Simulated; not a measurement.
The system is 1 ML Co on W(001), 2 substrate layers.

The cell holds 6 atoms: 4 W and 2 Co. Cell: a = 6.329 Å, b = 4.476 Å, c = 16.946 Å, α = 90.0°, β = 90.0°, γ = 45.0°. pseudomorphic film on a typed substrate lattice, hard-sphere layer spacings, unrelaxed, 14 A of vacuum. Vacuum lies along c.

```xyz
6
Lattice="6.3294 0.0000 0.0000 3.1647 3.1647 0.0000 0.0000 0.0000 16.9457" Properties=species:S:1:pos:R:3
W     0.0000    0.0000    7.0000
W     3.1647    0.0000    7.0000
W     1.5823    1.5823    8.5823
W     4.7470    1.5823    8.5823
Co    0.0000    0.0000    9.9457
Co    3.1647    0.0000    9.9457
```

Method: LDA; plane-wave spin-polarised DFT, collinear, PAW, self-consistent single point; PAW set soft_1. Run with cutoff 420 eV, 7×14×1 k-mesh, Fermi-Dirac occupations, smearing width 0.05 eV, search for lower states off, initial order antiferro q=(1/2,1/2,0) +-, supercell matrix ([2, 0, 0], [1, 1, 0], [0, 0, 1]), start orbitals atoms, PAW set soft 1, starting moments 0 0 0 0 2 -2 μB. Functional: LDA. The program's own search for lower states was off in the run that this rests on.

Question: Predict the site moment.

Opposed moments of equal size cancel, so the cell has no net moment. Symmetry leaves 3 kinds of site among the 6 atoms, and equivalent atoms carry values of equal size. Of the site moment by atom, the largest in size is 1.39 μB, on Co5.

Site moment by atom:

```csv
atom,site moment (μB)
W1,0.17
W2,-0.17
W3,0.00
W4,0.00
Co5,1.39
Co6,-1.39
```

[Logs and program files are shortened in this print: banners, set-up blocks, solver, clock and traceback lines can be left out without a mark of their own.]

Measured cost: 60 s on 4 threads of Arm Neoverse V1, shared host (SCF, LDA, spin-polarised, CoW2, 6 atoms, k-mesh 7×14×1, cutoff 420 eV).

[Logs are printed without paths, hosts, clocks, repeated set-up lines and the standing remarks that a program may print on its own settings, such as how far it seeks lower states.]

[Hosts, paths, dates, database ids (printed as entryN), source tags and the programs' standing remarks are cut or masked in the printed files.]

[Where a cell is said to come from a database of computed structures, the database is the Materials Project.]
